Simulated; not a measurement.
# Simulated STM of Pt(111)-(2x2)-Sn, hcp site, part 3 of 3

Wanted: filled- and empty-state images of Pt(111)-(2x2)-Sn, hcp site.

Plane-wave DFT, PBE-D3(BJ), built-in PAW (the session's first sound run).

So far, work function, upper face (eV): step 2 (relaxing the slab) 4.26; step 3 (images and spectra) 4.29.

## Step 4: Another functional: hamiltonian.xc = "lda"

This step: plane-wave DFT, LDA, built-in PAW; Tersoff-Hamann images, but for the change named below.

The geometry is kept and the functional is LDA; other changes against the main runs: but for the change named below files and no dispersion term, which doesn't act on the electrons.

Contents of input.yaml:

```yaml
crystal:
  lattice:
    - [5.5437171645, 0.0, 0.0]
    - [2.7718585823, 4.8009998959, 0.0]
    - [0.0, 0.0, 26.0926661593]
  atoms:
    - { symbol: Pt, position: [0.0, 0.0, 0.325762034] }
    - { symbol: Pt, position: [0.0, 0.5, 0.325762034] }
    - { symbol: Pt, position: [0.5, 0.0, 0.325762034] }
    - { symbol: Pt, position: [0.5, 0.5, 0.325762034] }
    - { symbol: Pt, position: [0.1666666667, 0.1666666667, 0.4124995502] }
    - { symbol: Pt, position: [0.1666666667, 0.6666666667, 0.4124995502] }
    - { symbol: Pt, position: [0.6666666667, 0.1666666667, 0.4124995502] }
    - { symbol: Pt, position: [0.6666666667, 0.6666666667, 0.4124995502] }
    - { symbol: Pt, position: [0.3333333333, 0.3333333333, 0.5001069873] }
    - { symbol: Pt, position: [0.3335301431, 0.8332349285, 0.4997162332] }
    - { symbol: Pt, position: [0.8332349285, 0.3335301431, 0.4997162332] }
    - { symbol: Pt, position: [0.8332349285, 0.8332349285, 0.4997162332] }
    - { symbol: Pt, position: [0.0, 0.0, 0.5877267459] }
    - { symbol: Pt, position: [-0.0065429996, 0.5032714998, 0.5899451652] }
    - { symbol: Pt, position: [0.5032714998, -0.0065429996, 0.5899451652] }
    - { symbol: Pt, position: [0.5032714998, 0.5032714998, 0.5899451652] }
    - { symbol: Sn, position: [0.3333333333, 0.3333333333, 0.6704935543] }
kpoints:
  mp_grid: { grid: [12, 12, 1] }
hamiltonian:
  xc: lda
scf:
  occupations: { method: fermi_dirac, width: 0.05 }
  convergence: { dr2_threshold: 1.0e-09 }
  n_extra_bands: 33
efield:
  axis: 3
  dipole_correction: true
  ramp_position: 0.97
  ramp_width: 0.06
output:
  band_densities: [{ e_range: [-0.7, 0] }, { e_range: [0, 0.7] }]
  write_potential: true
  write_density: true
  volumetric_format: npy
```

Started as:

```
dft run input.yaml --threads 8 --pin off --max-ram 12288MiB --backend cpu --events-out ev --progress --plain --runs-dir out
```

Numbers of over 12 decimals in the logs are rounded to 6 here.

What it wrote:

```text
[...]
Crystal: 17 atoms, lattice volume = 694.466 Å³
Basis set: ecut = 420 eV, 13611 PW (Γ)
Bands: 184, of which v1, the nominal top of the filled ones, is band 151 counted from 1 (150 counted from 0)
Symmetry: 6 space group operations
[...]
k-points: 19 of 144 (time reversal used)
[...]
SCF iter   1: F=—  HF=-201794.432956 eV  |F-HF|=—  |Δ(HF+E_count)|=         —  Δρ=7.27e-3  dr2=1.96e0  ethr=1.77e-3  p=0.205 e·Å  D=5.34e-2 V/Å  ΔV_dip=-1.39 eV  dr2_dipole=1.65e-1  V_vac-E_F(+/−)=4.21/5.60 eV  ⟨swp⟩=7.9  Hψ=14706  notcnv=0  defer=303
[...]
SCF iter  15: F=-201794.358959 eV  HF=-201794.358959 eV  |F-HF|=4.07e-10  |Δ(HF+E_count)|=  5.82e-11  Δρ=1.43e-7  dr2=3.41e-10  ethr=1.00e-12  p=0.224 e·Å  D=5.83e-2 V/Å  ΔV_dip=-1.52 eV  dr2_dipole=2.89e-13  V_vac-E_F(+/−)=4.54/6.06 eV  ⟨swp⟩=2.0  Hψ=6161  notcnv=0
SCF 1 converged in 15 iterations: F = -201794.358959 eV  dr2 = 3.41e-10
[...]
SCF converged after 15 iterations
Free energy (F): -201794.358959 eV
[...]
Internal energy: -201794.109779 eV  (E = F + TS)
E sigma→0 (E₀):  -201794.234369 eV
Entropy (-TS):   -0.249180 eV (-14.658 meV/atom)
Fermi energy:    5.111622 eV
Dipole field:    D = 0.058333 V/Å  (p = 0.223873 e·Å, saw-weighted, corrected)
Work function:   Φ+ = 4.5417 eV   Φ− = 6.0638 eV
[...]
--- Band table (eV; the first three rows and the last of 19) ---
  k-point 0: bands = [... 147 lower, 5.4352, 5.4445, 5.5348, 5.5849, 5.5849, 5.7006, 5.7057, 5.7057, ... 29 higher]
  k-point 1: bands = [... 147 lower, 5.3616, 5.3926, 5.4035, 5.4876, 5.5001, 5.5191, 5.5431, 5.6271, ... 29 higher]
  k-point 2: bands = [... 147 lower, 5.1637, 5.1745, 5.2025, 5.2939, 5.3717, 5.3943, 5.4301, 5.4445, ... 29 higher]
  k-point 18: bands = [... 147 lower, 4.6809, 4.6847, 4.7036, 4.7187, 4.7907, 4.8269, 4.8343, 4.8426, ... 29 higher]
--- Band densities, each state counted as filled ---
  window                                       electrons  max residual (eV)  cut levels
  e_range: [-0.7, 0]                           19.027778             3.5e-6           0
  e_range: [0, 0.7]                            10.861111             2.9e-4           0
```

The job ended after 58 s (8 threads of Arm Neoverse V2, shared host; peak memory 5.7 GiB; 7.6 min of CPU time).

This step gave:

* energy at zero smearing: -201794.2344 eV
* work function, upper face: 4.542 eV
* work function, lower face: 6.064 eV
* dipole along the normal: 0.2239 e·Å
* decay constant at -0.7 V: 1.190 Å⁻¹
* decay constant at +0.7 V: 1.120 Å⁻¹
* step between the vacuum levels: -1.522 eV

Tip height over the top atom over a1 and a2. Constant current at the density 3.059e-04 e/Å^3, sample bias +0.7 V.

Ten even steps from '0' (1.64 Å) to '9' (3.02 Å):
```
00001234455554432100
00001122334443322110
11111111222222221111
23332221111111111122
34444332210000001223
45555544321000001234
56666665432100001234
66777776654210001245
67788887765421001245
67889998876542101245
67899999987653211235
67899999998764321234
56789999998765421124
46789999999876432123
35678999999876532112
24567899999876542111
13456788998876543100
01345677888776543100
00134566777766543100
00012345666665432100
```
Columns: a1 from 0 to 0.95; rows upwards: a2 from 0 to 0.95.

The work function comes to 4.54 eV, +0.25 eV from the first level.

## Step 5: Another functional: hamiltonian.xc = "rpbe"

This step: plane-wave DFT, RPBE, built-in PAW; Tersoff-Hamann images, but for the change named below.

The geometry is kept and the functional is RPBE; other changes against the main runs: but for the change named below files and no dispersion term, which doesn't act on the electrons.

input.yaml, as its differences from that of step 4:

```diff
@@ -26,3 +26,3 @@
 hamiltonian:
-  xc: lda
+  xc: rpbe
 scf:
```

What it wrote:

```text
[...]
Crystal: 17 atoms, lattice volume = 694.466 Å³
Basis set: ecut = 420 eV, 13611 PW (Γ)
Bands: 184, of which v1, the nominal top of the filled ones, is band 151 counted from 1 (150 counted from 0)
Symmetry: 6 space group operations
[...]
k-points: 19 of 144 (time reversal used)
[...]
SCF iter   1: F=—  HF=-206618.865732 eV  |F-HF|=—  |Δ(HF+E_count)|=         —  Δρ=6.06e-3  dr2=1.38e0  ethr=1.77e-3  p=0.205 e·Å  D=5.34e-2 V/Å  ΔV_dip=-1.39 eV  dr2_dipole=7.63e-2  V_vac-E_F(+/−)=3.84/5.24 eV  ⟨swp⟩=7.8  Hψ=14142  notcnv=0  defer=292
[...]
SCF iter  15: F=-206618.847573 eV  HF=-206618.847573 eV  |F-HF|=7.86e-10  |Δ(HF+E_count)|=  5.24e-10  Δρ=1.92e-7  dr2=7.60e-10  ethr=1.00e-12  p=0.195 e·Å  D=5.07e-2 V/Å  ΔV_dip=-1.32 eV  dr2_dipole=4.53e-11  V_vac-E_F(+/−)=4.19/5.51 eV  ⟨swp⟩=13.6  Hψ=11583  notcnv=0
SCF 1 converged in 15 iterations: F = -206618.847573 eV  dr2 = 7.60e-10
[...]
SCF converged after 15 iterations
Free energy (F): -206618.847573 eV
[...]
Internal energy: -206618.603974 eV  (E = F + TS)
E sigma→0 (E₀):  -206618.725774 eV
Entropy (-TS):   -0.243598 eV (-14.329 meV/atom)
Fermi energy:    5.567004 eV
Dipole field:    D = 0.050709 V/Å  (p = 0.194614 e·Å, saw-weighted, corrected)
Work function:   Φ+ = 4.1896 eV   Φ− = 5.5127 eV
[...]
--- Band table (eV; the first three rows and the last of 19) ---
  k-point 0: bands = [... 147 lower, 5.8888, 5.9192, 5.9871, 6.0389, 6.0389, 6.1604, 6.1652, 6.1652, ... 29 higher]
  k-point 1: bands = [... 147 lower, 5.8153, 5.8478, 5.8647, 5.9581, 5.9632, 5.9756, 6.0085, 6.0873, ... 29 higher]
  k-point 2: bands = [... 147 lower, 5.6181, 5.6326, 5.6559, 5.7495, 5.8331, 5.8582, 5.8904, 5.9065, ... 29 higher]
  k-point 18: bands = [... 147 lower, 5.1397, 5.1439, 5.1617, 5.1709, 5.2535, 5.2903, 5.2931, 5.3065, ... 29 higher]
--- Band densities, each state counted as filled ---
  window                                       electrons  max residual (eV)  cut levels
  e_range: [-0.7, 0]                           18.986111             3.4e-6           0
  e_range: [0, 0.7]                            10.472222             4.2e-4           0
```

Run time: 58 s. Hardware: 8 threads; peak memory 5.7 GiB.

This step gave:

- energy at zero smearing: -206618.7258 eV
- work function, upper face: 4.190 eV
- work function, lower face: 5.513 eV
- dipole along the normal: 0.1946 e·Å
- decay constant at -0.7 V: 1.122 Å⁻¹
- decay constant at +0.7 V: 1.049 Å⁻¹
- step between the vacuum levels: -1.323 eV

The work function comes to 4.19 eV, -0.10 eV from the first level.

## Step 6: Varying the input

This step: plane-wave DFT, PBE-D3(BJ), built-in PAW; Tersoff-Hamann images.

A run with a changed input: it repeats the earlier run that gave the images with kpoints.mp_grid.grid from [12, 12, 1] to [3, 3, 1]; its output block differs too.

input.yaml, as its differences from that of step 5:

```diff
@@ -24,5 +24,6 @@
 kpoints:
-  mp_grid: { grid: [12, 12, 1] }
+  mp_grid: { grid: [3, 3, 1] }
 hamiltonian:
-  xc: rpbe
+  xc: pbe
+  dispersion: d3bj
 scf:
```

What it wrote:

```text
[...]
Crystal: 17 atoms, lattice volume = 694.466 Å³
Basis set: ecut = 420 eV, 13611 PW (Γ)
Bands: 184, of which v1, the nominal top of the filled ones, is band 151 counted from 1 (150 counted from 0)
Symmetry: 6 space group operations
[...]
k-points: 3 of 9 (time reversal used)
[...]
SCF iter   1: F=—  HF=-206400.094751 eV  |F-HF|=—  |Δ(HF+E_count)|=         —  Δρ=7.59e-3  dr2=2.23e0  ethr=1.77e-3  p=0.205 e·Å  D=5.34e-2 V/Å  ΔV_dip=-1.39 eV  dr2_dipole=3.13e-2  V_vac-E_F(+/−)=3.92/5.31 eV  ⟨swp⟩=8.0  Hψ=2328  notcnv=0  defer=39
[...]
SCF iter  17: F=-206399.992502 eV  HF=-206399.992502 eV  |F-HF|=8.15e-10  |Δ(HF+E_count)|=    0.00e0  Δρ=1.36e-7  dr2=4.84e-10  ethr=1.00e-12  p=0.198 e·Å  D=5.16e-2 V/Å  ΔV_dip=-1.35 eV  dr2_dipole=1.45e-10  V_vac-E_F(+/−)=4.31/5.66 eV  ⟨swp⟩=12.3  Hψ=1973  notcnv=0
SCF 1 converged in 17 iterations: F = -206399.992502 eV  dr2 = 4.84e-10
[...]
SCF converged after 17 iterations
Free energy (F): -206399.992502 eV
[...]
Internal energy: -206399.789254 eV  (E = F + TS)
E sigma→0 (E₀):  -206399.890878 eV
Entropy (-TS):   -0.203247 eV (-11.956 meV/atom)
Fermi energy:    5.434204 eV
Dipole field:    D = 0.051620 V/Å  (p = 0.198112 e·Å, saw-weighted, corrected)
Work function:   Φ+ = 4.3144 eV   Φ− = 5.6613 eV
[...]
--- Band table (eV) ---
  k-point 0: bands = [... 147 lower, 5.7504, 5.7990, 5.9737, 6.0230, 6.0230, 6.1562, 6.1868, 6.1907, ... 29 higher]
  k-point 1: bands = [... 147 lower, 5.0900, 5.1088, 5.4019, 5.4115, 5.4330, 5.5176, 5.6958, 5.7391, ... 29 higher]
  k-point 2: bands = [... 147 lower, 5.0590, 5.0663, 5.0755, 5.0817, 5.1203, 5.1630, 5.2042, 5.2077, ... 29 higher]
--- Band densities, each state counted as filled ---
  window                                       electrons  max residual (eV)  cut levels
  e_range: [-0.7, 0]                           21.111111             2.0e-6           0
  e_range: [0, 0.7]                             8.888889             2.0e-5           0
```

Wall time 9.3 s (8 threads); peak memory 1.9 GiB.

```
                                      quantity  this run  earlier run  difference
                work function, upper face (eV)     4.314        4.287       0.027
                work function, lower face (eV)     5.661        5.677      -0.015
                 dipole along the normal (e·Å)    0.1981       0.2044     -0.0062
                decay constant at -0.7 V (Å⁻¹)     1.142        1.144     -0.0021
                decay constant at +0.7 V (Å⁻¹)     1.050        1.073      -0.023
corrugation at +0.7 V, setpoint from 2.5 Å (Å)     1.233        1.535       -0.30
```

What moves beyond 0.01 in its unit (for the dipole 0.5 % and 5e-5 e·Å, for corrugations under 0.1 Å a tenth of their size): corrugation at +0.7 V, setpoint from 2.5 Å (-0.302 Å), dipole along the normal (-0.00625 e·Å), work function, upper face (+0.0272 eV), decay constant at +0.7 V (-0.0225 Å⁻¹) and work function, lower face (-0.0153 eV).

The change shows in the results, which are not taken further.

## Step 7: A changed input: scf.n_extra_bands = 16

Another changed input: it repeats the earlier run that gave the images with scf.n_extra_bands from 33 to 16; its output block differs too.

input.yaml, as its differences from that of step 6:

```diff
@@ -24,3 +24,3 @@
 kpoints:
-  mp_grid: { grid: [3, 3, 1] }
+  mp_grid: { grid: [12, 12, 1] }
 hamiltonian:
@@ -31,3 +31,3 @@
   convergence: { dr2_threshold: 1.0e-09 }
-  n_extra_bands: 33
+  n_extra_bands: 16
 efield:
```

What it wrote:

```text
[...]
Crystal: 17 atoms, lattice volume = 694.466 Å³
Basis set: ecut = 420 eV, 13611 PW (Γ)
Bands: 167, of which v1, the nominal top of the filled ones, is band 151 counted from 1 (150 counted from 0)
Symmetry: 6 space group operations
[...]
k-points: 19 of 144 (time reversal used)
[...]
SCF iter   1: F=—  HF=-206399.258286 eV  |F-HF|=—  |Δ(HF+E_count)|=         —  Δρ=5.99e-3  dr2=1.75e0  ethr=1.77e-3  p=0.205 e·Å  D=5.34e-2 V/Å  ΔV_dip=-1.39 eV  dr2_dipole=1.19e-1  V_vac-E_F(+/−)=3.90/5.29 eV  ⟨swp⟩=7.8  Hψ=13023  notcnv=0  defer=21
[...]
SCF iter  14: F=-206399.221947 eV  HF=-206399.221947 eV  |F-HF|=8.73e-10  |Δ(HF+E_count)|=  7.28e-10  Δρ=2.40e-7  dr2=9.67e-10  ethr=1.00e-12  p=0.204 e·Å  D=5.32e-2 V/Å  ΔV_dip=-1.39 eV  dr2_dipole=1.08e-12  V_vac-E_F(+/−)=4.29/5.68 eV  ⟨swp⟩=11.2  Hψ=8082  notcnv=0
SCF 1 converged in 14 iterations: F = -206399.221947 eV  dr2 = 9.67e-10
[...]
NSCF: frozen V_eff on 19 k-points
efield: sawtooth ramp at fractional position 0.9700 (kept from the solve that this one continues, or follows in the run), width 0.0600; the density the first Hamiltonian is built on has a dipole p = 0.204 e·Å; the dipole correction subtracts the counter field D = 5.32e-2 V/Å, which shifts the + side's vacuum level by -1.39 eV against the − side's; the planar-averaged density in the ramp window peaks in size at 3.1e-6 e/Å³
[...]
SCF converged after 14 iterations
Free energy (F): -206399.221947 eV
[...]
Internal energy: -206398.976909 eV  (E = F + TS)
E sigma→0 (E₀):  -206399.099428 eV
Entropy (-TS):   -0.245038 eV (-14.414 meV/atom)
Fermi energy:    5.451255 eV
Dipole field:    D = 0.053247 V/Å  (p = 0.204356 e·Å, saw-weighted, corrected)
Work function:   Φ+ = 4.2872 eV   Φ− = 5.6766 eV
[...]
--- Band table (eV; the first three rows and the last of 19) ---
  k-point 0: bands = [... 147 lower, 5.7741, 5.7927, 5.8733, 5.9245, 5.9245, 6.0445, 6.0494, 6.0494, ... 12 higher]
  k-point 1: bands = [... 147 lower, 5.7005, 5.7328, 5.7474, 5.8395, 5.8425, 5.8603, 5.8892, 5.9713, ... 12 higher]
  k-point 2: bands = [... 147 lower, 5.5031, 5.5164, 5.5410, 5.6346, 5.7165, 5.7400, 5.7743, 5.7880, ... 12 higher]
  k-point 18: bands = [... 147 lower, 5.0226, 5.0268, 5.0447, 5.0570, 5.1362, 5.1732, 5.1769, 5.1888, ... 12 higher]
--- Band densities, each state counted as filled ---
  window                                       electrons  max residual (eV)  cut levels
  e_range: [-0.7, 0]                           18.902778             5.7e-6           0
  e_range: [0, 0.7]                            10.652778             5.2e-6           0
```

It took 1.7 min on 8 threads; peak memory 5.7 GiB.

Numbers from this step:

```
energy at zero smearing        : -206399.0994 eV
work function, upper face      : 4.287 eV
work function, lower face      : 5.677 eV
dipole along the normal        : 0.2044 e·Å
decay constant at -0.7 V       : 1.144 Å⁻¹
decay constant at +0.7 V       : 1.073 Å⁻¹
step between the vacuum levels : -1.389 eV
```

Tip height over the top atom over a1 and a2. Constant current at the density 3.272e-04 e/Å^3, sample bias +0.7 V.

Values in Å, 12 rows by 16 columns, each cell a mean:
```
1.65 1.66 1.70 1.78 1.92 2.05 2.17 2.25 2.30 2.29 2.25 2.16 2.02 1.89 1.77 1.69
1.86 1.87 1.87 1.85 1.84 1.85 1.88 1.92 1.96 1.97 1.96 1.92 1.86 1.83 1.81 1.83
2.12 2.17 2.18 2.15 2.07 1.98 1.87 1.78 1.71 1.68 1.67 1.68 1.73 1.80 1.91 2.02
2.37 2.46 2.50 2.50 2.45 2.35 2.21 2.03 1.81 1.64 1.54 1.53 1.65 1.83 2.03 2.21
2.51 2.62 2.70 2.73 2.71 2.64 2.53 2.37 2.13 1.90 1.68 1.57 1.64 1.85 2.09 2.31
2.57 2.72 2.82 2.87 2.89 2.85 2.77 2.65 2.45 2.22 1.96 1.74 1.68 1.84 2.09 2.34
2.55 2.73 2.86 2.94 2.99 2.99 2.94 2.86 2.70 2.51 2.28 2.02 1.80 1.82 2.02 2.28
2.45 2.65 2.81 2.93 3.01 3.03 3.01 2.96 2.84 2.68 2.48 2.24 1.95 1.83 1.92 2.15
2.27 2.51 2.70 2.84 2.96 3.00 3.01 2.99 2.90 2.78 2.61 2.39 2.10 1.88 1.83 1.98
1.99 2.24 2.47 2.65 2.81 2.89 2.93 2.93 2.88 2.79 2.65 2.47 2.20 1.95 1.78 1.78
1.75 1.95 2.18 2.39 2.59 2.70 2.77 2.80 2.78 2.71 2.61 2.45 2.22 1.98 1.77 1.67
1.61 1.70 1.87 2.07 2.28 2.43 2.53 2.59 2.60 2.57 2.49 2.36 2.16 1.96 1.77 1.63
```
Columns: a1 from 0 to 0.95; rows upwards: a2 from 0 to 0.95.

```
                                      quantity  this run  earlier run  difference
                work function, upper face (eV)     4.287        4.287      1.7e-5
                work function, lower face (eV)     5.677        5.677     -1.9e-5
                 dipole along the normal (e·Å)    0.2044       0.2044     -5.4e-6
                decay constant at -0.7 V (Å⁻¹)     1.144        1.144      2.7e-7
                decay constant at +0.7 V (Å⁻¹)     1.073        1.073      1.0e-6
corrugation at +0.7 V, setpoint from 2.5 Å (Å)     1.535        1.535      6.8e-8
```

Nothing in the table moves by 0.01 in its unit (for the dipole 0.5 % and 5e-5 e·Å). The run took 14 SCF cycles against 15.

## Step 8: Results

```yaml
work_function: 4.29 eV
filled_states_sample_bias_minus_0p2_v_setpoint_the_mean_density_at_4_a: corrugation 0.90 Å, highest over Sn
filled_states_sample_bias_minus_0p7_v_setpoint_the_mean_density_at_4_a: corrugation 0.90 Å, highest over Sn
filled_states_sample_bias_minus_1p5_v_setpoint_the_mean_density_at_4_a: corrugation 0.91 Å, highest over Sn
empty_states_sample_bias_plus_0p2_v_setpoint_the_mean_density_at_2p5_a: corrugation 1.3 Å, highest over Sn
empty_states_sample_bias_plus_0p2_v_setpoint_the_mean_density_at_4_a: corrugation 0.84 Å, highest over Sn
empty_states_sample_bias_plus_0p7_v_setpoint_the_mean_density_at_2p5_a: corrugation 1.5 Å, highest over Sn
empty_states_sample_bias_plus_0p7_v_setpoint_the_mean_density_at_4_a: corrugation 0.71 Å, highest over Sn
empty_states_sample_bias_plus_1p5_v_setpoint_the_mean_density_at_2p5_a: corrugation 1.5 Å, highest over Sn
empty_states_sample_bias_plus_1p5_v_setpoint_the_mean_density_at_4_a: corrugation 0.63 Å, highest over Sn
```

The bright spots lie over Sn in the filled states and over Sn in the empty states, with corrugations from 0.63 to 1.5 Å. Between 3 and 5 Å the density falls as exp(−2κz) with κ from 1.00 to 1.20 Å⁻¹, so the current drops by a factor of 7.4 to 11 per ångström. The Tersoff-Hamann model takes an s-wave tip and leaves out forces between tip and sample. Images nearer than 3 Å are at the edge of what it can describe. The in-plane cell was held at the value typed in, not relaxed. Spin-orbit coupling is left out, which matters for the bands of elements this heavy.

[Logs are printed without paths, hosts, clocks, repeated set-up lines and the standing remarks that a program may print on its own settings, such as how far it seeks lower states.]

[Hosts, paths, dates, database ids (printed as entryN), source tags and the programs' standing remarks are cut or masked in the printed files.]
